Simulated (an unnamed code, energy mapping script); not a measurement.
# Spin model of MnSb in the zinc-blende structure from collinear orders

Aim: the exchange couplings of MnSb in the zinc-blende structure from the energies of a few collinear orders, and the ordering temperature that they give.

Calculated with the unnamed code; PBE with U = 3 eV on Mn d, ortho-atomic projectors; plane waves, U on orthogonalised atomic orbitals unless named otherwise, collinear spin, no spin–orbit coupling.

**1. The structure**

Symmetry: F-43m, No. 216, cubic system. The conventional cell has a = 6.279 Å, b = 6.279 Å, c = 6.279 Å, α = 90.00°, β = 90.00°, γ = 90.00°. Nearest to Mn lie 4 Sb at 2.72 Å. Nearest to Sb lie 4 Mn at 2.72 Å. zincblende prototype, lattice guessed from radii. Farther neighbours are not listed.

This cell was built for the study (zincblende prototype, lattice guessed from radii), not taken from an experiment; the compound need not form in this structure.

The cell was relaxed beforehand in the unnamed code under PBEsol with U = 4 eV on Mn d, ortho-atomic projectors, from parallel moments.

A Hubbard U penalises fractional filling of the shell. It raises the cost of virtual hops to the neighbours, so couplings that rest on such hops usually weaken.

**2. Seed run in the crystal's own cell**

A corrected shell can settle in several orbital fillings. One parallel run, with an occupation width a fifth wider than the orders use, therefore is to supply the occupation matrices. All orders start from them.

File input.yaml:

```yaml
crystal:
  lattice:
    - [0.0, 3.139640117, 3.139640117]
    - [3.139640117, 0.0, 3.139640117]
    - [3.139640117, 3.139640117, 0.0]
  atoms:
    - { symbol: Mn, position: [0.0, 0.0, 0.0], spin: 3.5 }
    - { symbol: Sb, position: [0.25, 0.25, 0.25] }
magnetization:
  spin_polarized: true
kpoints:
  mp_grid: { grid: [11, 11, 11] }
hamiltonian:
  xc: pbe
  hubbard:
    sites: [{ species: Mn, l: d, u_eff: 3.0 }]
    projectors: ortho-atomic
scf:
  occupations: { method: fermi_dirac, width: 0.12 }
output:
  eigenvalues: true
```

On the command line:

```console
> dft run input.yaml --threads 4 --pin off --max-ram 8192MiB --backend cpu --events-out ev --progress --plain --runs-dir out
```

Numbers of over 12 decimals in the logs are rounded to 6 here.

The log of the run:

```text
Engine: dft, aarch64-unknown-linux-gnu
Pseudopotentials: kind: paw
Pseudopotential: Mn, paw, valence charge 15, recommended cutoff 420 eV (normal), Mn.paw
Pseudopotential: Sb, paw, valence charge 15, recommended cutoff 420 eV (normal), Sb.paw
Functional definition: PBE
  parameter kappa = 0.804
  parameter beta = 0.066725
  exchange = pbe_x(kappa = kappa, mu = beta*pi^2/3)
  correlation = pbe_c(beta = beta)
Crystal: 2 atoms, lattice volume = 61.897 Å³
Basis set: ecut = 420 eV, 1243 PW (Γ)
Bands: 21, of which v1, the nominal top of the filled ones, is band 15 counted from 1 (14 counted from 0)
Symmetry: 24 space group operations
Space group: F-43m (ITA 216), of the structure as read, at distance tolerance 4.0e-5 Å
Magnetic group: BNS 216.74 (UNI 1576), of the structure as read, at distance tolerance 4.0e-5 Å
k-points: 56 of 1331 (time reversal used)
Non-local potential: Mn, projectors of the file, l = 0: 3, l = 1: 2, l = 2: 3, l = 3: 1
Non-local potential: Sb, projectors of the file, l = 0: 2, l = 1: 2, l = 2: 2, l = 3: 2
PAW form: soft (Blöchl's): semilocal exchange-correlation on the pseudo side does not see the compensation charge
PAW one-centre angular grid: Mn, 590 points (default); XC on 64 Gauss nodes
PAW one-centre angular grid: Sb, 590 points (default); XC on 64 Gauss nodes
Initial density: superposition of atomic densities (chi_scale 0.1, normalization cell)
Starting moments: Σ|m| = 3.5 μB on 1 of 2 sites
Initial wavefunctions: pseudopotential atomic-orbital guess
Functional: x = pbe(κ = 0.804, μ = 0.219515), c = pbe(β = 0.066725)
iter 1 solved again at ethr=2.03e-3 eV; its pass at ethr=3.10e-3 eV (dr2=6.09e-1 eV) is discarded
SCF iter   1: F=—  HF=-10380.858551 eV  |F-HF|=—  |Δ(HF+E_count)|=         —  Δρ=5.02e-2 (↑5.02e-2 ↓2.93e-2)  dr2=6.10e-1  dr2_m=8.13e-1  M=4.002 μB ∫|m|=4.524 μB  β_m=1.00  ethr=2.03e-3  ⟨swp⟩=1.0  Hψ=13664  notcnv=0
preconditioner: auto → Kerker (q_TF=auto, 2.418 Å⁻¹)  [metal: Δε(μ)=0.043 eV  Ē_g=7.473 eV  σ=0.120 eV  W_gap=0.09  n_scr=14 (ndim 8)  ℏωp=16.3 eV  f_vac=0.023  D(μ)=0.84/eV (n_scr^D=0)]
spin=Collinear: Kerker preconditioning applied to the charge; magnetization (m = ρ↑ − ρ↓) channel mixes plain (no charge-response kernel on spin).
SCF iter   2: F=—  HF=-10381.002345 eV  |F-HF|=—  |Δ(HF+E_count)|=   1.44e-1  Δρ=1.07e-2 (↑9.80e-3 ↓1.07e-2)  dr2=1.58e-1  dr2_m=2.74e-2  M=4.002 μB ∫|m|=4.826 μB  β_m=1.00  ethr=2.03e-3  ⟨swp⟩=2.3  Hψ=3639  notcnv=0
SCF iter   3: F=—  HF=-10381.237964 eV  |F-HF|=—  |Δ(HF+E_count)|=   2.36e-1  Δρ=6.43e-3 (↑6.00e-3 ↓6.43e-3)  dr2=1.04e-1  dr2_m=2.95e-3  M=4.002 μB ∫|m|=4.919 μB  β_m=1.00  ethr=5.28e-4  ⟨swp⟩=1.5  Hψ=2904  notcnv=0
[...]
SCF iter   9: F=—  HF=-10381.551576 eV  |F-HF|=—  |Δ(HF+E_count)|=   1.33e-2  Δρ=1.29e-3 (↑1.29e-3 ↓1.49e-4)  dr2=5.78e-4  dr2_m=2.62e-4  M=4.003 μB ∫|m|=5.040 μB  β_m=0.60  ethr=4.27e-7  ⟨swp⟩=2.5  Hψ=4187  notcnv=0
SCF iter  10: F=—  HF=-10381.551436 eV  |F-HF|=—  |Δ(HF+E_count)|=   1.40e-4  Δρ=3.55e-4 (↑2.21e-4 ↓3.55e-4)  dr2=5.02e-5  dr2_m=4.38e-5  M=4.003 μB ∫|m|=5.044 μB  β_m=0.78  ethr=4.27e-7  ⟨swp⟩=2.0  Hψ=4465  notcnv=0
SCF iter  11: F=—  HF=-10381.551467 eV  |F-HF|=—  |Δ(HF+E_count)|=   3.16e-5  Δρ=4.74e-5 (↑2.69e-5 ↓4.74e-5)  dr2=5.49e-6  dr2_m=3.29e-7  M=4.003 μB ∫|m|=5.045 μB  β_m=0.89  ethr=1.67e-7  ⟨swp⟩=2.0  Hψ=2787  notcnv=0
SCF iter  12: F=—  HF=-10381.551469 eV  |F-HF|=—  |Δ(HF+E_count)|=   1.98e-6  Δρ=1.49e-5 (↑1.27e-5 ↓1.49e-5)  dr2=9.49e-7  dr2_m=1.15e-8  M=4.003 μB ∫|m|=5.045 μB  β_m=0.95  ethr=1.83e-8  ⟨swp⟩=2.0  Hψ=2875  notcnv=0
SCF iter  13: F=—  HF=-10381.551470 eV  |F-HF|=—  |Δ(HF+E_count)|=   9.26e-7  Δρ=6.07e-6 (↑5.23e-6 ↓6.07e-6)  dr2=1.72e-7  dr2_m=1.05e-9  M=4.003 μB ∫|m|=5.045 μB  β_m=0.97  ethr=3.16e-9  ⟨swp⟩=2.0  Hψ=2837  notcnv=0
SCF iter  14: F=-10381.551470 eV  HF=-10381.551470 eV  |F-HF|=1.22e-8  |Δ(HF+E_count)|=   1.62e-7  Δρ=3.86e-6 (↑3.86e-6 ↓3.13e-6)  dr2=3.22e-8  dr2_m=1.64e-10  M=4.003 μB ∫|m|=5.045 μB  ethr=3.33e-10  ⟨swp⟩=3.6  Hψ=6488  notcnv=0
SCF 1 converged in 14 iterations: F = -10381.551470 eV  dr2 = 3.22e-8
[...]
SCF converged after 14 iterations
Magnetization: 4.0031 μB (17.0015 up, 12.9985 down)
Absolute magnetization: 5.0499 μB (∫|ρ↑−ρ↓|, with the PAW one-centre terms)
Spin contamination: 0.5113 ħ² per cell (⟨S²⟩ above its minimum at these occupations)
Per-site moments (μB) at R_I (Å): [(4.253904, 1.121591), (-0.281839, 1.121591)]
Free energy (F): -10381.551470 eV
Harris-Foulkes:  -10381.551470 eV  (|F-HF|=1.22e-8)
Internal energy: -10381.513080 eV  (E = F + TS)
E sigma→0 (E₀):  -10381.532275 eV
Entropy (-TS):   -0.038391 eV (-19.195 meV/atom)
Fermi energy:    6.787014 eV
--- Per-component energies (eV) ---
  E_band       = -574.048148
  E_kinetic    = 503.814374
  E_local      = -4534.721599  (includes V_loc(G=0)·N_el)
  E_nonlocal   = 613.399580
  E_hartree    = 1944.434493
  E_xc         = -248.309798
  E_vxc        = -236.598362  (∫ρ·V_xc dr)
  E_hubbard    = 0.718103  (on-site DFT+U / exact-exchange correction)
  E_vhub       = -6.607260  (the Hubbard potential's part of the band-sum identity)
  E_paw        = -5881.422027  (= ΣΔE_a)
  E_vpaw       = -802.210340  (= ΣTr[D̂ρ^β])
  E_aug_tail   = -0.000011  (compensation charges beyond the density's cutoff)
  E_ewald      = -2779.426196
  E_smearing   = -0.038391  (= −TS)
  E_closure    = 0.000000  (closes the sum)
  Σ components = -10381.551470   (vs F -10381.551470, Δ=0.00e0)
--- Band table (eV; the first three rows and the last of 112) ---
  k-point 0 ↑: bands = [... 11 lower, 1.9193, 1.9193, 2.2552, 2.2552, 8.9696, 8.9696, 8.9696, 9.8273, ... 2 higher]
  k-point 1 ↑: bands = [... 11 lower, 1.9310, 1.9310, 2.2534, 2.2534, 8.0167, 8.8293, 8.8293, 10.3886, ... 2 higher]
  k-point 2 ↑: bands = [... 11 lower, 1.9586, 1.9586, 2.2536, 2.2536, 6.6680, 8.5112, 8.5112, 10.5751, ... 2 higher]
  k-point 55 ↓: bands = [... 11 lower, 4.6006, 5.4556, 8.1948, 8.7037, 9.0912, 9.2220, 9.6951, 12.8337, ... 2 higher]
Occupation matrices written to <dir>
```

Elapsed: 6.1 s, on 4 threads of Arm Neoverse V1, shared host; peak memory 0.48 GiB; 22 s of CPU time.

The column dr2 measures how far the density is from self-consistency, as an energy; F and HF (Harris–Foulkes) agree once it is small.

Read from the output:

```
final state                       : ferromagnetic
electrons in the corrected shells : 5.362 e
largest moment                    : 4.254 μB
```

**3. Run 1 (parallel; cell A, 4 atoms)**

Each cell gets its own parallel run on the same mesh, so that most of the mesh error cancels in the differences.

File input.yaml:

```yaml
crystal:
  lattice:
    - [0.0, -3.139640117, -3.139640117]
    - [-3.139640117, 0.0, -3.139640117]
    - [3.139640117, 3.139640117, -6.279280234]
  atoms:
    - { symbol: Mn, position: [0.5, 0.5, 0.5], spin: 3.5 }
    - { symbol: Mn, position: [0.0, 0.0, 0.0], spin: 3.5 }
    - { symbol: Sb, position: [0.125, 0.125, 0.625] }
    - { symbol: Sb, position: [0.625, 0.625, 0.125] }
magnetization:
  spin_polarized: true
kpoints:
  mp_grid: { grid: [11, 11, 11] }
hamiltonian:
  xc: pbe
  hubbard:
    sites:
      - { species: Mn, l: d, u_eff: 3.0 }
      - { site: 0, l: d, u_eff: 3.0, starting_ns: [{ spin: up, occupation_matrix: mn1_major }, { spin: down, occupation_matrix: mn1_minor }] }
      - { site: 1, l: d, u_eff: 3.0, starting_ns: [{ spin: up, occupation_matrix: mn1_major }, { spin: down, occupation_matrix: mn1_minor }] }
    projectors: ortho-atomic
    occupation_matrices:
      mn1_major:
        matrix:
          - [0.993, 0.0, 0.0, 0.0, 0.0]
          - [0.0, 0.977, 0.0, 0.0, 0.0]
          - [0.0, 0.0, 0.977, 0.0, 0.0]
          - [0.0, 0.0, 0.0, 0.993, 0.0]
          - [0.0, 0.0, 0.0, 0.0, 0.977]
      mn1_minor:
        matrix:
          - [0.035, 0.0, 0.0, 0.0, 0.0]
          - [0.0, 0.125, 0.0, 0.0, 0.0]
          - [0.0, 0.0, 0.125, 0.0, 0.0]
          - [0.0, 0.0, 0.0, 0.035, 0.0]
          - [0.0, 0.0, 0.0, 0.0, 0.125]
scf:
  occupations: { method: fermi_dirac, width: 0.1 }
output:
  eigenvalues: true
```

The log of the run:

```text
[...]
Crystal: 4 atoms, lattice volume = 123.794 Å³
Basis set: ecut = 420 eV, 2437 PW (Γ)
Bands: 41, of which v1, the nominal top of the filled ones, is band 30 counted from 1 (29 counted from 0)
Symmetry: 12 space group operations
[...]
k-points: 146 of 1331 (time reversal used)
[...]
Starting moments: Σ|m| = 7 μB on 2 of 4 sites
[...]
SCF iter  14: F=-20763.091172 eV  HF=-20763.091172 eV  |F-HF|=3.25e-9  |Δ(HF+E_count)|=   2.28e-7  Δρ=3.28e-6 (↑3.28e-6 ↓2.62e-6)  dr2=3.45e-8  dr2_m=2.21e-10  M=8.002 μB ∫|m|=10.093 μB  ethr=1.67e-10  ⟨swp⟩=8.4  Hψ=37770  notcnv=0
SCF 1 converged in 14 iterations: F = -20763.091172 eV  dr2 = 3.45e-8
[...]
SCF converged after 14 iterations
Magnetization: 8.0018 μB (34.0009 up, 25.9991 down)
Absolute magnetization: 10.1026 μB (∫|ρ↑−ρ↓|, with the PAW one-centre terms)
[...]
Per-site moments (μB) at R_I (Å): [(4.253498, 1.121591), (4.253498, 1.121591), (-0.282727, 1.121591), (-0.282727, 1.121591)]
Free energy (F): -20763.091172 eV
[...]
Internal energy: -20763.038725 eV  (E = F + TS)
E sigma→0 (E₀):  -20763.064949 eV
Entropy (-TS):   -0.052447 eV (-13.112 meV/atom)
Fermi energy:    6.785241 eV
[...]
--- Specified on-site occupations, and those of the state reported ---
  electrons in the specified blocks: 10.7240 specified, 10.7250 found
  site 0 (l=d) ↓: largest change of an orbital's occupation 0.0004; electrons 0.4450 specified, 0.4464 found; spectral distance 0.0007
[...]
site 0 (l=d) ↑: largest change of an orbital's occupation 0.0004; electrons 4.9170 specified, 4.9161 found; spectral distance 0.0006
[...]
--- Band table (eV; the first three rows and the last of 292) ---
  k-point 0 ↑: bands = [... 26 lower, 2.2554, 2.3242, 2.3242, 2.6761, 3.1492, 7.7389, 7.7389, 8.9701, ... 7 higher]
  k-point 1 ↑: bands = [... 26 lower, 2.2549, 2.3206, 2.3206, 2.5405, 3.3531, 7.7577, 7.7577, 8.6305, ... 7 higher]
  k-point 2 ↑: bands = [... 26 lower, 2.2537, 2.3107, 2.3107, 2.3451, 3.7497, 7.8133, 7.8133, 8.0171, ... 7 higher]
  k-point 145 ↓: bands = [... 26 lower, 8.2271, 8.3981, 8.8213, 8.8462, 8.9111, 9.0292, 9.3412, 9.4111, ... 7 higher]
Occupation matrices written to <dir>
```

Run time: 63 s. Hardware: 4 threads; peak memory 1.3 GiB; 4.1 min of CPU time.

Spin moment in the sphere by atom:

```tsv
atom	spin moment in the sphere (μB)
Mn1	4.25
Mn2	4.25
Sb3	-0.28
Sb4	-0.28
```

The run ends ferromagnetic.

**4. Compensated +− start in cell A (4 atoms)**

This order reverses 6 of the 12 neighbours at 4.44 Å and 6 of the 6 neighbours at 6.28 Å, counted for an average magnetic atom.

input.yaml: that of step 3 with these lines changed.

```diff
@@ -7,3 +7,3 @@
     - { symbol: Mn, position: [0.5, 0.5, 0.5], spin: 3.5 }
-    - { symbol: Mn, position: [0.0, 0.0, 0.0], spin: 3.5 }
+    - { symbol: Mn, position: [0.0, 0.0, 0.0], spin: -3.5 }
     - { symbol: Sb, position: [0.125, 0.125, 0.625] }
@@ -20,3 +20,3 @@
       - { site: 0, l: d, u_eff: 3.0, starting_ns: [{ spin: up, occupation_matrix: mn1_major }, { spin: down, occupation_matrix: mn1_minor }] }
-      - { site: 1, l: d, u_eff: 3.0, starting_ns: [{ spin: up, occupation_matrix: mn1_major }, { spin: down, occupation_matrix: mn1_minor }] }
+      - { site: 1, l: d, u_eff: 3.0, starting_ns: [{ spin: up, occupation_matrix: mn1_minor }, { spin: down, occupation_matrix: mn1_major }] }
     projectors: ortho-atomic
```

The log of the run:

```text
[...]
Crystal: 4 atoms, lattice volume = 123.794 Å³
Basis set: ecut = 420 eV, 2437 PW (Γ)
Bands: 41, of which v1, the nominal top of the filled ones, is band 30 counted from 1 (29 counted from 0)
Symmetry: 6 space group operations
[...]
k-points: 146 of 1331 (time reversal used)
[...]
Starting moments: Σ|m| = 7 μB on 2 of 4 sites
Starting magnetic order: antiferromagnet; a translation exchanges its spin sublattices: spin-degenerate at every k-point
[...]
SCF iter  14: F=-20762.740897 eV  HF=-20762.740897 eV  |F-HF|=2.19e-8  |Δ(HF+E_count)|=   3.24e-7  Δρ=3.60e-6 (↑3.60e-6 ↓3.60e-6)  dr2=6.33e-8  dr2_m=2.44e-10  M=0.000 μB ∫|m|=9.792 μB  ethr=1.67e-10  ⟨swp⟩=7.2  Hψ=19672  notcnv=0
SCF 1 converged in 14 iterations: F = -20762.740897 eV  dr2 = 6.33e-8
[...]
SCF converged after 14 iterations
Magnetization: 0.0000 μB (30.0000 up, 30.0000 down)
Absolute magnetization: 9.8014 μB (∫|ρ↑−ρ↓|, with the PAW one-centre terms)
[...]
Per-site moments (μB) at R_I (Å): [(4.268032, 1.121591), (-4.268032, 1.121591), (-0.171968, 1.121591), (0.171968, 1.121591)]
Free energy (F): -20762.740897 eV
[...]
Internal energy: -20762.631006 eV  (E = F + TS)
E sigma→0 (E₀):  -20762.685951 eV
Entropy (-TS):   -0.109891 eV (-27.473 meV/atom)
Fermi energy:    6.707476 eV
[...]
--- Specified on-site occupations, and those of the state reported ---
  electrons in the specified blocks: 10.7240 specified, 10.7003 found
[...]
--- Band table (eV; the first three rows and the last of 292) ---
  k-point 0 ↑: bands = [... 26 lower, 6.1659, 6.1659, 7.0779, 7.9983, 7.9983, 9.2061, 9.2061, 9.8927, ... 7 higher]
  k-point 1 ↑: bands = [... 26 lower, 6.1644, 6.1644, 7.0078, 8.0015, 8.0015, 9.2088, 9.2088, 9.7848, ... 7 higher]
  k-point 2 ↑: bands = [... 26 lower, 6.1602, 6.1602, 6.8071, 8.0101, 8.0101, 9.2161, 9.2161, 9.6052, ... 7 higher]
  k-point 145 ↓: bands = [... 26 lower, 3.9809, 4.7854, 5.5053, 6.2229, 6.3066, 8.4328, 8.8150, 9.1103, ... 7 higher]
Occupation matrices written to <dir>
```

Run time: 32 s. Hardware: 4 threads; peak memory 1.2 GiB; 2.1 min of CPU time.

Spin moment in the sphere by atom:

```tsv
atom	spin moment in the sphere (μB)
Mn1	4.27
Mn2	-4.27
Sb3	-0.17
Sb4	0.17
```

The run ends antiferromagnetic, 189.50 meV a magnetic atom above the parallel order of its cell (energies taken at zero occupation width, not the printed F).

**5. Parallel start in cell B (4 atoms)**

The parallel order again, as the reference for this cell.

This run holds the same structure in another cell (c 7.691 → 6.279 Å, α 73.2 → 90.0°, β 73.2 → 90.0°, γ 60.0 → 90.0°).

File input.yaml:

```yaml
crystal:
  lattice:
    - [0.0, -3.139640117, -3.139640117]
    - [0.0, 3.139640117, -3.139640117]
    - [6.279280234, 0.0, 0.0]
  atoms:
    - { symbol: Mn, position: [0.5, 0.5, 0.5], spin: 3.5 }
    - { symbol: Mn, position: [0.0, 0.0, 0.0], spin: 3.5 }
    - { symbol: Sb, position: [0.0, 0.5, 0.75] }
    - { symbol: Sb, position: [0.5, 0.0, 0.25] }
magnetization:
  spin_polarized: true
kpoints:
  mp_grid: { grid: [9, 9, 7] }
hamiltonian:
  xc: pbe
  hubbard:
    sites:
      - { species: Mn, l: d, u_eff: 3.0 }
      - { site: 0, l: d, u_eff: 3.0, starting_ns: [{ spin: up, occupation_matrix: mn1_major }, { spin: down, occupation_matrix: mn1_minor }] }
      - { site: 1, l: d, u_eff: 3.0, starting_ns: [{ spin: up, occupation_matrix: mn1_major }, { spin: down, occupation_matrix: mn1_minor }] }
    projectors: ortho-atomic
    occupation_matrices:
      mn1_major:
        matrix:
          - [0.993, 0.0, 0.0, 0.0, 0.0]
          - [0.0, 0.977, 0.0, 0.0, 0.0]
          - [0.0, 0.0, 0.977, 0.0, 0.0]
          - [0.0, 0.0, 0.0, 0.993, 0.0]
          - [0.0, 0.0, 0.0, 0.0, 0.977]
      mn1_minor:
        matrix:
          - [0.035, 0.0, 0.0, 0.0, 0.0]
          - [0.0, 0.125, 0.0, 0.0, 0.0]
          - [0.0, 0.0, 0.125, 0.0, 0.0]
          - [0.0, 0.0, 0.0, 0.035, 0.0]
          - [0.0, 0.0, 0.0, 0.0, 0.125]
scf:
  occupations: { method: fermi_dirac, width: 0.1 }
output:
  eigenvalues: true
```

The log of the run:

```text
[...]
Crystal: 4 atoms, lattice volume = 123.794 Å³
Basis set: ecut = 420 eV, 2477 PW (Γ)
Bands: 41, of which v1, the nominal top of the filled ones, is band 30 counted from 1 (29 counted from 0)
Symmetry: 16 space group operations
[...]
k-points: 60 of 567 (time reversal used)
[...]
Starting moments: Σ|m| = 7 μB on 2 of 4 sites
[...]
k-point 0 ↑: bands = [... 26 lower, 2.2855, 2.2855, 2.3199, 2.7060, 3.8026, 6.1157, 6.1157, 8.9701, ... 7 higher]
  k-point 1 ↑: bands = [... 26 lower, 2.2614, 2.2614, 2.3167, 2.5588, 4.1246, 6.2164, 6.2164, 8.3254, ... 7 higher]
  k-point 2 ↑: bands = [... 26 lower, 2.2342, 2.2678, 2.3078, 2.3614, 4.8123, 6.5062, 6.5062, 7.4213, ... 7 higher]
  k-point 59 ↓: bands = [... 26 lower, 8.1990, 8.2075, 8.7005, 8.7119, 9.0752, 9.1030, 9.2203, 9.2373, ... 7 higher]
Occupation matrices written to <dir>
[key lines of the parts left out:]
SCF converged after 14 iterations
Magnetization: 8.0017 μB (34.0009 up, 25.9991 down)
Free energy (F): -20763.091627 eV
Fermi energy:    6.788975 eV
```

It took 25 s on 4 threads; peak memory 0.75 GiB.

The run ends ferromagnetic. For each magnetic atom its energy differs from the parallel run of the first cell by -0.59 meV, an error that one common reference would have brought in.

**6. Run 4 (compensated +−; cell B, 4 atoms)**

This order reverses 8 of the 12 neighbours at 4.44 Å and 0 of the 6 neighbours at 6.28 Å, counted for an average magnetic atom.

input.yaml: that of step 5 with these lines changed.

```diff
@@ -7,3 +7,3 @@
     - { symbol: Mn, position: [0.5, 0.5, 0.5], spin: 3.5 }
-    - { symbol: Mn, position: [0.0, 0.0, 0.0], spin: 3.5 }
+    - { symbol: Mn, position: [0.0, 0.0, 0.0], spin: -3.5 }
     - { symbol: Sb, position: [0.0, 0.5, 0.75] }
@@ -20,3 +20,3 @@
       - { site: 0, l: d, u_eff: 3.0, starting_ns: [{ spin: up, occupation_matrix: mn1_major }, { spin: down, occupation_matrix: mn1_minor }] }
-      - { site: 1, l: d, u_eff: 3.0, starting_ns: [{ spin: up, occupation_matrix: mn1_major }, { spin: down, occupation_matrix: mn1_minor }] }
+      - { site: 1, l: d, u_eff: 3.0, starting_ns: [{ spin: up, occupation_matrix: mn1_minor }, { spin: down, occupation_matrix: mn1_major }] }
     projectors: ortho-atomic
```

The log of the run:

```text
[...]
Crystal: 4 atoms, lattice volume = 123.794 Å³
Basis set: ecut = 420 eV, 2477 PW (Γ)
Bands: 41, of which v1, the nominal top of the filled ones, is band 30 counted from 1 (29 counted from 0)
Symmetry: 8 space group operations
[...]
k-points: 60 of 567 (time reversal used)
[...]
Starting moments: Σ|m| = 7 μB on 2 of 4 sites
[...]
k-point 0 ↑: bands = [... 26 lower, 5.7439, 5.7439, 6.9130, 7.2530, 7.2530, 8.7176, 9.2060, 9.6565, ... 7 higher]
  k-point 1 ↑: bands = [... 26 lower, 5.7708, 5.7708, 6.7811, 7.2497, 7.2497, 8.7553, 9.2059, 9.4171, ... 7 higher]
  k-point 2 ↑: bands = [... 26 lower, 5.8338, 5.8338, 6.4376, 7.2413, 7.2413, 8.8726, 9.2056, 9.2754, ... 7 higher]
  k-point 59 ↓: bands = [... 26 lower, 4.1229, 4.8692, 5.1697, 5.6103, 5.7111, 8.6666, 8.6843, 8.9623, ... 7 higher]
Occupation matrices written to <dir>
[key lines of the parts left out:]
SCF converged after 17 iterations
Magnetization: -0.0000 μB (30.0000 up, 30.0000 down)
Free energy (F): -20762.628675 eV
Fermi energy:    6.690216 eV
```

The job ended after 32 s (4 threads; peak memory 0.79 GiB).

The run ends antiferromagnetic, 246.63 meV a magnetic atom above the parallel order of its cell (energies taken at zero occupation width, not the printed F).

[end of part 1 of 2]

[Logs and program files are shortened in this print: banners, set-up blocks, solver, clock and traceback lines can be left out without a mark of their own.]

[Logs are printed without paths, hosts, clocks, repeated set-up lines and the standing remarks that a program may print on its own settings, such as how far it seeks lower states.]

[Hosts, paths, dates, database ids (printed as entryN), source tags and the programs' standing remarks are cut or masked in the printed files.]

[Where a cell is said to come from a database of computed structures, the database is the Materials Project.]
